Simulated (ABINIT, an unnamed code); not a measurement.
## CsTlF3 (Fm-3m): bands and cutoff in G0W0 with ABINIT

Wanted: a converged G0W0 gap of CsTlF3 (Fm-3m), or an estimate of the limit.

Method: LDA and many-body steps on it, plane waves, in ABINIT 10.8.3.

**1. The starting structure**

The structure is cubic, space group Fm-3m (No. 225). Conventional cell: a = 9.560 Å, b = 9.560 Å, c = 9.560 Å, α = 90.00°, β = 90.00°, γ = 90.00°. Cs has 12 F at 3.39 Å nearest. Nearest to Tl lie 6 F at 2.60 Å. Nearest to Tl lie 6 F at 2.18 Å. Nearest to F lie 2 Tl at 2.18 to 2.60 Å and 4 Cs at 3.39 Å. Farther neighbours and most contacts between anions are not listed.

The cell and positions are those that the Materials Project relaxed with its own functionals (PBE, PBE+U or r2SCAN), kept fixed. Spin-orbit coupling is left out unless a step names it.

**2. Empty states on the mesh, 2×2×2 mesh, 479 bands**

This step: ABINIT 10.8.3; DFT, LDA, plane waves, norm-conserving pseudopotentials.

The sums over transitions need many empty states on a uniform mesh; this step solves for them.

run.abi

```
acell 3*1.0 Angstrom
rprim 
  -0.000000000000 4.779973250000 4.779973250000
  4.779973250000 -0.000000000000 4.779973250000
  4.779973250000 4.779973250000 0.000000000000
ntypat 3
znucl 55 81 9
natom 10
typat 1 1 2 2 3 3 3 3 3 3
xred 
  0.750000000000 0.750000000000 0.750000000000
  0.250000000000 0.250000000000 0.250000000000
  0.500000000000 0.500000000000 0.500000000000
  0.000000000000 0.000000000000 0.000000000000
  0.772340010000 0.227659990000 0.227659990000
  0.227659990000 0.227659990000 0.772340010000
  0.227659990000 0.772340010000 0.772340010000
  0.227659990000 0.772340010000 0.227659990000
  0.772340010000 0.227659990000 0.772340010000
  0.772340010000 0.772340010000 0.227659990000
pp_dirpath "pseudos"
pseudos "Cs.upf, Tl.upf, F.upf"
ecut 36
ngkpt 2 2 2
nshiftk 1
shiftk 0 0 0
kptopt 1
chksymbreak 0
iscf -2
irdden 1
istwfk *1
nband 479
nbdbuf 42
tolwfr 1e-09
nstep 60
prtvol 0
indata_prefix "in"
outdata_prefix "out"
tmpdata_prefix "tmp"
```

Command:

```console
$ OMP_NUM_THREADS=1 mpirun -n 3 abinit run.abi > log
```

Numbers of over 12 decimals in the logs are rounded to 6 here.

The program printed:

```text
.Version 10.8.3 of ABINIT. v10.8.2 released Aug 2026.

 Symmetries : space group Fm -3 m (#225); Bravais cF (face-center cubic)
[... echo of the input left out ...]
== DATASET  1 ==================================================================
-   mpi_nproc: 3, omp_nthreads: 1 (-1 if OMP is not activated)

--- !DatasetInfo
iteration_state: {dtset: 1, }
dimensions: {natom: 10, nkpt: 3, mband: 479, nsppol: 1, nspinor: 1, nspden: 1, mpw: 15284, }
cutoff_energies: {ecut:  36.0, pawecutdg:  -1.0, }
[...]
3.09647    3.09647    3.12976    3.12980    3.13831    3.13833    3.13851    3.16303
   3.16312    3.16396    3.16732    3.16784    3.16861    3.17116    3.17127    3.17156
   3.17274    3.17450    3.18062    3.18131    3.18247    3.18948    3.20741
 prteigrs : prtvol=0 or 1, do not print more k-points.

== END DATASET(S) ==============================================================
================================================================================

 -outvars: echo values of variables after computation  --------
            nband         479
             nkpt           3
          spgroup         225
 [... the other variables as echoed above ...]

 Calculation completed.
```

Wall time 13 min (3 MPI ranks of Intel Xeon Platinum 8488C (Sapphire Rapids), shared host); peak memory 0.9 GiB.

This step gave:

```yaml
gap: 2.044 eV
k_of_the_valence_top: 0.5, 0.5, 0
k_of_the_conduction_bottom: 0.5, 0, 0
least_direct_gap: 2.735 eV
k_points_computed: 3
lowest_point_of_the_top_converged_band_above_the_valence_top: 77.8167 eV
```

On this mesh the gap is 2.044 eV.

The density comes from a self-consistent run that is not shown.

**3. Screening, 2×2×2 mesh, 99 bands, screening to 76.2 eV**

The RPA dielectric matrix is built and inverted for each q.

This step: RPA screening on LDA, plane waves, norm-conserving pseudopotentials.

Edit run.abi of step 2 so:

```diff
@@ -28,10 +28,11 @@
 chksymbreak 0
-iscf -2
-irdden 1
 istwfk *1
-nband 479
-nbdbuf 42
-tolwfr 1e-09
-nstep 60
-prtvol 0
+occopt 1
+irdwfk 1
+optdriver 3
+nband 99
+ecuteps 2.8
+inclvkb 2
+awtr 1
+symchi 1
 indata_prefix "in"
```

Command:

```console
$ OMP_NUM_THREADS=1 mpirun -n 4 abinit run.abi > log
```

The program printed:

```text
.Version 10.8.3 of ABINIT. v10.8.2 released Aug 2026.

 Symmetries : space group Fm -3 m (#225); Bravais cF (face-center cubic)
[... echo of the input left out ...]
== DATASET  1 ==================================================================
-   mpi_nproc: 4, omp_nthreads: 1 (-1 if OMP is not activated)

--- !DatasetInfo
iteration_state: {dtset: 1, }
dimensions: {natom: 10, nkpt: 3, mband: 99, nsppol: 1, nspinor: 1, nspden: 1, mpw: 15284, }
cutoff_energies: {ecut:  36.0, pawecutdg:  -1.0, }
electrons: {nelect:   1.02000000E+02, charge:   0.00000000E+00, occopt:   1.00000000E+00, tsmear:   1.00000000E-02, }

 SCREENING: Calculation of the susceptibility and dielectric matrices

 Based on a program developped by R.W. Godby, V. Olevano, G. Onida, and L. Reining.
 Incorporated in ABINIT by V. Olevano, G.-M. Rignanese, and M. Torrent.
.Using double precision arithmetic ; gwpc =  8

[... cell and pseudopotentials left out ...]
--------------------------------------------------------------------------------

 ==== K-mesh for the wavefunctions ====
 Number of points in the irreducible wedge :     3
[... list of points left out ...]
 Together with 48 symmetry operations and time-reversal symmetry
 yields     8 points in the full Brillouin Zone.

 ==== Q-mesh for the screening function ====
 Number of points in the irreducible wedge :     3
[... list of points left out ...]
 Together with 48 symmetry operations and time-reversal symmetry
 yields     8 points in the full Brillouin Zone.

 setmesh: FFT mesh size selected  =    45x   45x   45
          total number of points  =        91125

 vcoul_init : cutoff-mode = AUXILIARY_FUNCTION
 q-points for optical limit:   1
     1)      0.000010    0.000020    0.000030

- screening: taking advantage of time-reversal symmetry
- Maximum band index for partially occupied states nbvw = 51
- Remaining bands to be divided among processors   nbcw = 48
- Number of bands treated by each node ~12

 Number of electrons calculated from density =  102.0000; Expected =  102.0000
 average of density, n =  0.069199
 r_s =    1.5110
 omega_plasma =   25.3749 [eV]

 calculating chi0 at frequencies [eV] :
  1    0.000000E+00    0.000000E+00
  2    0.000000E+00    2.537489E+01

--------------------------------------------------------------------------------
  q-point number  1        q = ( 0.000000, 0.000000, 0.000000) [r.l.u.]
--------------------------------------------------------------------------------
[... chi0 elements left out ...]
 For q-point:  0.000010 0.000020 0.000030
  dielectric constant =   3.2336
  dielectric constant without local fields =   3.5998

  Average fulfillment of the sum rule on Im[epsilon] for q-point    1 :     19.55  [%]
[... wings left out ...]
  q-point number  2        q = ( 0.500000, 0.000000, 0.000000) [r.l.u.]
--------------------------------------------------------------------------------
[... chi0 elements left out ...]
  Average fulfillment of the sum rule on Im[epsilon] for q-point    2 :     24.35  [%]

 [... 1 further q-points ...]
```

Wall time 59 s (4 MPI ranks); peak memory 3 GiB; 3.9 min of CPU time.

Numbers from this step:

| Property | Result |
| --- | --- |
| ε∞ with local fields, on this mesh, along the program's q direction | 3.234 |
| the same without local fields | 3.600 |
| plasma frequency | 25.37 eV |
| plane waves in the screening matrix | 331 |

Local fields lower ε∞ by 10 %. On a Γ-centred mesh this coarse the value itself is usually too large, while a short band sum pulls it down.

**4. 99 bands, 76.2 eV**

The self-energy is evaluated for the states that the input lists, and the levels follow from it, in one-shot runs by the linearised quasiparticle equation.

This step: G0W0 on LDA, plane waves, norm-conserving pseudopotentials.

Edit run.abi of step 3 so:

```diff
@@ -31,8 +31,19 @@
 irdwfk 1
-optdriver 3
+optdriver 4
 nband 99
+gwcalctyp 0
+ecutsigx 36
+symsigma 1
+nkptgw 3
+kptgw 
+  0.5000000000 0.5000000000 0.0000000000
+  0.5000000000 0.0000000000 0.0000000000
+  0.0000000000 0.0000000000 0.0000000000
+bdgw 
+  50 53
+  49 54
+  50 55
 ecuteps 2.8
-inclvkb 2
-awtr 1
-symchi 1
+irdscr 1
+ppmodel 1
 indata_prefix "in"
```

The program printed:

```text
.Version 10.8.3 of ABINIT. v10.8.2 released Aug 2026.

 Symmetries : space group Fm -3 m (#225); Bravais cF (face-center cubic)
[... echo of the input left out ...]
== DATASET  1 ==================================================================
-   mpi_nproc: 4, omp_nthreads: 1 (-1 if OMP is not activated)

--- !DatasetInfo
iteration_state: {dtset: 1, }
dimensions: {natom: 10, nkpt: 3, mband: 99, nsppol: 1, nspinor: 1, nspden: 1, mpw: 15284, }
cutoff_energies: {ecut:  36.0, pawecutdg:  -1.0, }
electrons: {nelect:   1.02000000E+02, charge:   0.00000000E+00, occopt:   1.00000000E+00, tsmear:   1.00000000E-02, }

 SIGMA: Calculation of the GW corrections

 Based on a program developped by R.W. Godby, V. Olevano, G. Onida, and L. Reining.
 Incorporated in ABINIT by V. Olevano, G.-M. Rignanese, and M. Torrent.
.Using double precision arithmetic ; gwpc =  8

[... cell and pseudopotentials left out ...]
--------------------------------------------------------------------------------

 ==== K-mesh for the wavefunctions ====
 Number of points in the irreducible wedge :     3
[... list of points left out ...]
 Together with 48 symmetry operations and time-reversal symmetry
 yields     8 points in the full Brillouin Zone.

 ==== Q-mesh for screening function ====
 Number of points in the irreducible wedge :     3
[... list of points left out ...]
 Together with 48 symmetry operations and time-reversal symmetry
 yields     8 points in the full Brillouin Zone.

 vcoul_init : cutoff-mode = AUXILIARY_FUNCTION
 q-points for optical limit:   1
     1)      0.000010    0.000020    0.000030
 setmesh: FFT mesh size selected  =    72x   72x   72
          total number of points  =       373248

 Number of electrons calculated from density =  102.0000; Expected =  102.0000
 average of density, n =  0.069199
 r_s =    1.5110
 omega_plasma =   25.3749 [eV]

 === KS Band Gaps ===
  >>>> For spin  1
   Minimum direct gap =   2.7351 [eV], located at k-point      :   0.5000  0.0000  0.0000
   Fundamental gap    =   2.0436 [eV], Top of valence bands at :   0.5000  0.5000  0.0000
                                       Bottom of conduction at :   0.5000  0.0000  0.0000
 SIGMA fundamental parameters:
 PLASMON POLE MODEL  1
 number of plane-waves for SigmaX                15185
 number of plane-waves for SigmaC and W            331
 number of plane-waves for wavefunctions         15185
 number of bands                                    99
 number of independent spin polarizations            1
 number of spinorial components                      1
 number of k-points in IBZ                           3
 number of q-points in IBZ                           3
 number of symmetry operations                      48
 number of k-points in BZ                            8
 number of q-points in BZ                            8
 number of frequencies for dSigma/dE                 9
 frequency step for dSigma/dE [eV]                0.25
 number of omega for Sigma on real axis              0
 max omega for Sigma on real axis  [eV]           0.00
 zcut for avoiding poles [eV]                     0.10

 EPSILON^-1 parameters (SCR file):
 dimension of the eps^-1 matrix on file            331
 dimension of the eps^-1 matrix used               331
 number of plane-waves for wavefunctions         15185
 number of bands                                    99
 number of q-points in IBZ                           3
 number of frequencies                               2
 number of real frequencies                          1
 number of imag frequencies                          1

 matrix elements of self-energy operator (all in [eV])

 Perturbative Calculation

--- !SelfEnergy_ee
iteration_state: {dtset: 1, }
kpoint     : [   0.500,    0.500,    0.000, ]
spin       : 1
KS_gap     :    2.768
QP_gap     :    5.332
Delta_QP_KS:    2.563
data: !SigmaeeData |
     Band     E0 <VxcDFT>   SigX SigC(E0)      Z dSigC/dE  Sig(E)    E-E0       E
       50   0.401 -23.521 -29.614   5.011   0.760  -0.316 -24.343  -0.822  -0.421
       51   2.259 -20.339 -23.630   3.088   0.796  -0.256 -20.500  -0.162   2.097
       52   5.027 -19.373 -15.271  -1.146   0.812  -0.231 -16.971   2.402   7.429
       53   6.954 -11.106  -6.854  -1.968   0.851  -0.175  -9.161   1.945   8.899

--- !SelfEnergy_ee
iteration_state: {dtset: 1, }
kpoint     : [   0.500,    0.000,    0.000, ]
spin       : 1
KS_gap     :    2.735
QP_gap     :    5.169
Delta_QP_KS:    2.434
data: !SigmaeeData |
     Band     E0 <VxcDFT>   SigX SigC(E0)      Z dSigC/dE  Sig(E)    E-E0       E
       49   0.049 -22.427 -29.165   5.476   0.748  -0.337 -23.371  -0.944  -0.895
       50   0.049 -22.427 -29.165   5.476   0.748  -0.337 -23.371  -0.944  -0.895
[...]
--- !SelfEnergy_ee
iteration_state: {dtset: 1, }
kpoint     : [   0.000,    0.000,    0.000, ]
spin       : 1
KS_gap     :    5.150
QP_gap     :    8.298
Delta_QP_KS:    3.147
data: !SigmaeeData |
     Band     E0 <VxcDFT>   SigX SigC(E0)      Z dSigC/dE  Sig(E)    E-E0       E
[...]
53   6.904  -9.964  -5.388  -2.153   0.859  -0.164  -7.881   2.082   8.986
       54   6.904  -9.964  -5.388  -2.153   0.859  -0.164  -7.881   2.082   8.986
       55   6.904  -9.964  -5.388  -2.153   0.859  -0.164  -7.881   2.082   8.986

 New Fermi energy :        1.606115E-01 Ha ,    4.370461E+00 eV

 === QP Band Gaps ===
  >>>> For spin  1
   Minimum direct gap =   5.1689 [eV], located at k-point      :   0.5000  0.0000  0.0000
   Fundamental gap    =   4.5461 [eV], Top of valence bands at :   0.5000  0.5000  0.0000
                                       Bottom of conduction at :   0.5000  0.0000  0.0000

== END DATASET(S) ==============================================================
================================================================================

 -outvars: echo values of variables after computation  --------
           etotal      0.0000000000E+00
            nband          99
             nkpt           3
          spgroup         225
 [... the other variables as echoed above ...]

 Calculation completed.
```

It took 22 s on 4 MPI ranks; peak memory 2.5 GiB.

Numbers from this step:

```yaml
g0w0_gap_on_the_points_computed: 4.547 eV
starting_gap_on_the_mesh: 2.044 eV
k_of_the_valence_top: 0.5, 0.5, 0
k_of_the_conduction_bottom: 0.5, 0, 0
z_at_the_valence_top: 0.796
z_at_the_conduction_bottom: 0.829
least_direct_g0w0_gap_on_the_computed_points: 5.169 eV
```

The gap on the mesh goes from 2.04 eV to 4.55 eV, a correction of +2.50 eV.

**5. Screening, 2×2×2 mesh, 208 bands, screening to 141.5 eV**

This step: RPA screening on LDA, plane waves, norm-conserving pseudopotentials.

Edit run.abi of step 4 so:

```diff
@@ -31,19 +31,8 @@
 irdwfk 1
-optdriver 4
-nband 99
-gwcalctyp 0
-ecutsigx 36
-symsigma 1
-nkptgw 3
-kptgw 
-  0.5000000000 0.5000000000 0.0000000000
-  0.5000000000 0.0000000000 0.0000000000
-  0.0000000000 0.0000000000 0.0000000000
-bdgw 
-  50 53
-  49 54
-  50 55
-ecuteps 2.8
-irdscr 1
-ppmodel 1
+optdriver 3
+nband 208
+ecuteps 5.2
+inclvkb 2
+awtr 1
+symchi 1
 indata_prefix "in"
```

The program printed:

```text
.Version 10.8.3 of ABINIT. v10.8.2 released Aug 2026.

 Symmetries : space group Fm -3 m (#225); Bravais cF (face-center cubic)
[... echo of the input left out ...]
== DATASET  1 ==================================================================
-   mpi_nproc: 4, omp_nthreads: 1 (-1 if OMP is not activated)

--- !DatasetInfo
iteration_state: {dtset: 1, }
dimensions: {natom: 10, nkpt: 3, mband: 208, nsppol: 1, nspinor: 1, nspden: 1, mpw: 15284, }
cutoff_energies: {ecut:  36.0, pawecutdg:  -1.0, }
electrons: {nelect:   1.02000000E+02, charge:   0.00000000E+00, occopt:   1.00000000E+00, tsmear:   1.00000000E-02, }

 SCREENING: Calculation of the susceptibility and dielectric matrices

 Based on a program developped by R.W. Godby, V. Olevano, G. Onida, and L. Reining.
 Incorporated in ABINIT by V. Olevano, G.-M. Rignanese, and M. Torrent.
.Using double precision arithmetic ; gwpc =  8

[... cell and pseudopotentials left out ...]
--------------------------------------------------------------------------------

 ==== K-mesh for the wavefunctions ====
 Number of points in the irreducible wedge :     3
[... list of points left out ...]
 Together with 48 symmetry operations and time-reversal symmetry
 yields     8 points in the full Brillouin Zone.

 ==== Q-mesh for the screening function ====
 Number of points in the irreducible wedge :     3
[... list of points left out ...]
 Together with 48 symmetry operations and time-reversal symmetry
 yields     8 points in the full Brillouin Zone.

 setmesh: FFT mesh size selected  =    48x   48x   48
          total number of points  =       110592

 vcoul_init : cutoff-mode = AUXILIARY_FUNCTION
 q-points for optical limit:   1
     1)      0.000010    0.000020    0.000030

- screening: taking advantage of time-reversal symmetry
- Maximum band index for partially occupied states nbvw = 51
- Remaining bands to be divided among processors   nbcw = 157
- Number of bands treated by each node ~39

 Number of electrons calculated from density =  102.0000; Expected =  102.0000
 average of density, n =  0.069199
 r_s =    1.5110
 omega_plasma =   25.3749 [eV]

 calculating chi0 at frequencies [eV] :
  1    0.000000E+00    0.000000E+00
  2    0.000000E+00    2.537489E+01

--------------------------------------------------------------------------------
  q-point number  1        q = ( 0.000000, 0.000000, 0.000000) [r.l.u.]
--------------------------------------------------------------------------------
[... chi0 elements left out ...]
 For q-point:  0.000010 0.000020 0.000030
  dielectric constant =   3.3382
  dielectric constant without local fields =   3.7916

  Average fulfillment of the sum rule on Im[epsilon] for q-point    1 :     46.94  [%]
[... wings left out ...]
  q-point number  2        q = ( 0.500000, 0.000000, 0.000000) [r.l.u.]
--------------------------------------------------------------------------------
[... chi0 elements left out ...]
  Average fulfillment of the sum rule on Im[epsilon] for q-point    2 :     52.66  [%]

 [... 1 further q-points ...]
```

The job ended after 4.1 min (4 MPI ranks; peak memory 3.9 GiB; 17 min of CPU time).

This step gave:

- ε∞ with local fields, on this mesh, along the program's q direction: 3.338
- the same without local fields: 3.792
- plasma frequency: 25.37 eV
- plane waves in the screening matrix: 869

(Continued in part 2 of 2.)

[Paths, hosts, dates, memory and timing lines, banners, echoed tables and standing remarks are left out of the program output.]

[Logs are printed without paths, hosts, clocks, repeated set-up lines and the standing remarks that a program may print on its own settings, such as how far it seeks lower states.]

[Runs of the session that timed out or met a known fault of the program may be left out.]

[Hosts, paths, dates, database ids (printed as entryN), source tags and the programs' standing remarks are cut or masked in the printed files.]

[G0W0 gaps are taken among the corrected bands and points alone; a level outside them can change the order at an edge.]

[Where the unnamed code stands beside ABINIT at settings called matched, ABINIT's density can come from a denser mesh and the files from another edition; pairs whose starting gaps differed by over 0.03 eV were left out, so agreement reads better than it is.]
